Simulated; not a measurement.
# Quasiparticle gap of SrCl2 (fluorite (111) film, 1 layers), part 2 of 2

How far does one-shot GW move the LDA gap of SrCl2 (fluorite (111) film, 1 layers)?

LDA, then G0W0 on it, plane waves, PAW. Known limits of the many-body steps: finite bands, screening cutoff and k mesh; no spin-orbit coupling in G0W0; screening cutoff under 40 eV in some runs.

So far. Step 3 (Bands along the symmetry lines): Over mesh and path the gap is 4.744 eV, from k = (0.500, 0.000, 0.000) to k = Γ. The least direct gap found is 4.971 eV, at k = Γ. The program's warnings for this run: xc potential rough in thin density. Step 4 (One-shot GW): Over all 3 irreducible mesh points the G0W0 gap is 8.098 eV, from k = (0.000, 0.333, 0.000) to k = Γ. The LDA gap of this run on the mesh is 4.791 eV.

**5. Spin-orbit coupling**

This run has two-component orbitals with spin-orbit coupling.

This step: DFT, LDA with spin-orbit coupling, plane waves, PAW.

input.yaml

```yaml
crystal:
  lattice:
    - [4.9332718803, 0.0, 0.0]
    - [-2.4666359402, 4.2723387721, 0.0]
    - [0.0, 0.0, 27.1]
  atoms:
    - { symbol: Cl, position: [0.6666666667, 0.3333333333, 0.4641068307] }
    - { symbol: Sr, position: [0.0, 0.0, 0.5] }
    - { symbol: Cl, position: [0.3333333333, 0.6666666667, 0.5358931693] }
  periodic: [true, true, false]
kpoints:
  mp_grid: { grid: [6, 6, 1] }
  band_path:
    path: [[0.0, 0.0, 0.0], [0.5, 0.0, 0.0], [0.3333333333, 0.3333333333, 0.0]]
    npoints: 1
hamiltonian:
  xc: lda
scf:
  occupations: { method: fixed }
  n_extra_bands: 10
magnetization:
  noncollinear: true
  spin_orbit: true
output:
  eigenvalues: true
  forces: true
  stress: true
```

On the command line:

```
> dft run input.yaml --threads 4 --pin off --max-ram 17510MiB --backend cpu --events-out ev --progress --plain --runs-dir out
```

Numbers of over 12 decimals in the logs are rounded to 6 here.

What it wrote:

```text
[...]
non-collinear run that drives no moment, with spin-orbit: no starting moment large enough to seed its density (crystal.atoms[].spin), no starting occupations that ask for one, no magnetisation constraint and no magnetic field, so the semilocal B_xc is pinned to zero
Crystal: 3 atoms, lattice volume = 571.176 Å³
Basis set: ecut = 420 eV, 11149 PW (Γ)
Bands: 34, of which v1, the nominal top of the filled ones, is band 24 counted from 1 (23 counted from 0)
Symmetry: 12 space group operations + 12 with time reversal
[...]
k-points: 7 of 36
Projection manifold: j_resolved (fully-relativistic pseudo-atomic orbitals)
[...]
SCF iter   1: F=—  HF=-5540.425586 eV  |F-HF|=—  |Δ(HF+E_count)|=         —  Δρ=1.12e-2  dr2=1.94e0  dr2_m=0.00e0 (ungated)  ethr=3.10e-3  |M|=0.00e0 ∫|m|=0.00e0 μB  |m|>n=0.0e0 m-floor=0.0e0 τ_xc=0.0e0  β_m=0.30  ⟨swp⟩=13.4  Hψ=881  notcnv=0  defer=48
[...]
spin=Noncollinear: Resta preconditioning applied to the charge; magnetization (m_x, m_y, m_z) channels mix plain (no charge-response kernel on spin).
SCF iter   2: F=—  HF=-5539.871708 eV  |F-HF|=—  |Δ(HF+E_count)|=   5.54e-1  Δρ=5.03e-3  dr2=4.00e-1  dr2_m=0.00e0 (ungated)  ethr=3.10e-3  |M|=0.00e0 ∫|m|=0.00e0 μB  |m|>n=0.0e0 m-floor=0.0e0 τ_xc=0.0e0  β_m=0.41  ⟨swp⟩=4.7  Hψ=253  notcnv=0  defer=44
[...]
SCF iter   7: F=-5539.774299 eV  HF=-5539.774299 eV  |F-HF|=2.31e-9  |Δ(HF+E_count)|=   8.26e-7  Δρ=4.70e-6  dr2=5.73e-8  dr2_m=0.00e0 (ungated)  ethr=4.17e-10  |M|=0.00e0 ∫|m|=0.00e0 μB  |m|>n=0.0e0 m-floor=0.0e0 τ_xc=0.0e0  ⟨swp⟩=31.1  Hψ=1575  notcnv=0
SCF 1 converged in 7 iterations: F = -5539.774299 eV  dr2 = 5.73e-8
[...]
SCF converged after 7 iterations
Magnetization: |M| = 0.0000 μB,  M = (+0.0000, +0.0000, +0.0000) μB
Absolute magnetization: 0.0000 μB (∫|m|)
  site 0: m = (+0.0000, +0.0000, +0.0000) μB, |m| = 0.0000 μB  (R = 1.24 Å)
  site 1: m = (+0.0000, +0.0000, +0.0000) μB, |m| = 0.0000 μB  (R = 1.24 Å)
  site 2: m = (+0.0000, +0.0000, +0.0000) μB, |m| = 0.0000 μB  (R = 1.24 Å)
Free energy (F): -5539.774299 eV
[...]
Internal energy: -5539.774299 eV  (E = F + TS)
E sigma→0 (E₀):  -5539.774299 eV
Fermi energy:    -7.171076 eV
[...]
--- Forces (eV/Å), atoms counted from 1 ---
  atom   1  Cl    -0.00000000     0.00000000    -0.00026820
  atom   2  Sr    -0.00000000     0.00000000     0.00000000
  atom   3  Cl     0.00000000     0.00000000     0.00026820
  max |Σ_I F_I| component: 4.05e-18 eV/Å
--- 2D stress c σ (N/m, compression-positive) ---
       -2.747443       0.000000       0.000000
        0.000000      -2.747443       0.000000
        0.000000       0.000000       0.000000
  P = ½ c Tr σ = -2.7474 N/m
--- Band table (eV; the first three rows and the last of 7) ---
  k-point 0: bands = [... 20 lower, -7.4016, -7.4016, -7.3497, -7.3497, -2.4292, -2.4292, -0.9522 (-0.9522°), -0.9522 (-0.9522°), ... 6 higher]
  k-point 1: bands = [... 20 lower, -7.4260, -7.4260, -7.3481, -7.3481, -2.0739, -2.0739, -0.9273 (-0.9273°), -0.9273 (-0.9273°), ... 6 higher]
  k-point 2: bands = [... 20 lower, -7.4127, -7.4127, -7.2176, -7.2176, -1.4771, -1.4771, -1.0730 (-1.0729°), -1.0730 (-1.0729°), ... 6 higher]
  k-point 6: bands = [... 20 lower, -7.2955, -7.2955, -7.2612, -7.2612, -1.3142, -1.3142, -0.7196, -0.7196, ... 6 higher]
  ° read free of the cell's end (the report's vacuum.weakly_bound_levels)
```

It took 16 s on 4 threads of Arm Neoverse V1, shared host; peak memory 1.6 GiB; 59 s of CPU time.

This step gave:

```
gap                             : 4.742 eV
valence top at                  : M
conduction bottom at            : Γ
least direct gap                : 4.920 eV
cell height                     : 27.1 Å
thickness between outer atoms   : 1.945 Å
ionisation potential (top face) : 7.171 eV
electron affinity (top face)    : 2.429 eV
```

Over mesh and listed points the gap is 4.742 eV, from k = (0.500, 0.000, 0.000) to k = Γ. The least direct gap found is 4.920 eV, at k = Γ. LDA+SOC against LDA: 4.742 − 4.744 = −0.002 eV, with the same mesh, set of files (read in its fully relativistic form for the spin-orbit run) and cutoff, and both edges at the same k points. The spin-orbit run sees mesh and listed points alone, so its gap is an upper bound: the coupling can move an edge off these points, and the change over the zone, its sign included where it is small, is not known.

**6. Side by side**

Each gap is the least one over the points named; times are wall times on shared hosts, not benchmarks. A G0W0 time includes the run's own self-consistent start. Runs with listed points see these and the mesh alone, so an edge that moves elsewhere is missed. Rows marked * are further runs, not shown as steps, whose inputs differ from the G0W0 step on the same start in the columns given; solver thresholds can differ too.

```csv
level,mesh,"files, cutoff","bands summed, screening",points,gap (eV),valence top,conduction bottom,least direct gap (eV),time
LDA,6×6×1,"soft_2 PAW, 420 eV",-,mesh and path,4.744,"(0.500, 0.000, 0.000)",Γ,4.971,3.8 s
LDA+SOC,6×6×1,"soft_2 PAW, 420 eV",-,mesh and listed points,4.742,"(0.500, 0.000, 0.000)",Γ,4.920,16 s
G0W0@LDA*,3×3×1,"soft_2 PAW, 420 eV","292, 36 eV",all 3 irreducible mesh points,7.959,"(0.000, 0.333, 0.000)",Γ,8.105,23 s
G0W0@LDA,3×3×1,"soft_2 PAW, 420 eV","691, 65 eV",all 3 irreducible mesh points,8.098,"(0.000, 0.333, 0.000)",Γ,8.256,1.9 min
```

**7. Results**

```yaml
lda_gap_over_mesh_and_path: 4.744 eV, from k = (0.500, 0.000, 0.000) to k = Γ
g0w0_lda_gap_over_all_3_irreducible_mesh_points: 8.098 eV, from k = (0.000, 0.333, 0.000) to k = Γ
lda_soc_gap_over_mesh_and_listed_points: 4.742 eV
gw_settings: 3×3×1 mesh, 679 empty bands, screening to 65 eV
known_limits: finite bands, screening cutoff and k mesh; no spin-orbit coupling in G0W0; screening cutoff under 40 eV in some runs
```

Over all 3 irreducible mesh points the G0W0 gap is 8.098 eV, from k = (0.000, 0.333, 0.000) to k = Γ. The LDA gap of this run on the mesh is 4.791 eV. The two states that bound the G0W0 gap lie that far apart at the start, so the correction of the gap is 8.098 − 4.791 = +3.307 eV. The valence state moves by −9.068 − (−7.220) = −1.848 eV and the conduction state by −0.970 − (−2.428) = +1.458 eV, on the run's own scale; with 292 bands the edge states move by −1.664 and +1.504 eV, so the split between the edges depends on the bands and cutoff. Over mesh and path, LDA puts the valence top at k = (0.500, 0.000, 0.000), where no G0W0 correction was computed. The G0W0 gap over the whole zone is therefore not known from this run; at its settings it can only be equal to or under the 8.098 eV found, and no correction is carried over from another point. For the start itself the gap is 4.744 eV over mesh and path and 4.791 eV on the mesh of the G0W0 run, in runs that differ in mesh (6×6×1 and 3×3×1). From 292 bands and 36 eV to 691 bands and 65 eV the gap moves by 8.098 − 7.959 = +0.139 eV; bands and screening cutoff rise together, so their parts are not told apart. Two runs can't test a law of convergence, so the limit is not known. LDA+SOC against LDA: 4.742 − 4.744 = −0.002 eV, with the same mesh, set of files (read in its fully relativistic form for the spin-orbit run) and cutoff, and both edges at the same k points. The spin-orbit run sees mesh and listed points alone, so its gap is an upper bound: the coupling can move an edge off these points, and the change over the zone, its sign included where it is small, is not known. What spin-orbit coupling does to the G0W0 levels was not computed, so no sum with the G0W0 gap is formed. The G0W0 runs are scalar-relativistic. No pair of G0W0 runs that differ in the mesh alone is shown (3×3×1 is a supercell whose nearest images lie 15 Å apart), so the error from the mesh is not known here. G0W0 is shown with one set of atomic data (soft_2 PAW), so the error from the files is not known here. A screening cutoff under 40 eV is crude: G0W0@LDA with 292 bands at 36 eV.

[Paths, hosts, dates, memory and timing lines, banners, echoed tables and standing remarks are left out of the program output.]

[Logs are printed without paths, hosts, clocks, repeated set-up lines and the standing remarks that a program may print on its own settings, such as how far it seeks lower states.]

[Runs of the session that timed out or met a known fault of the program may be left out.]

[Cells called generated may have been cut or substituted from an entry of the Crystallography Open Database or the Materials Project.]

[Hosts, paths, dates, database ids (printed as entryN), source tags and the programs' standing remarks are cut or masked in the printed files.]
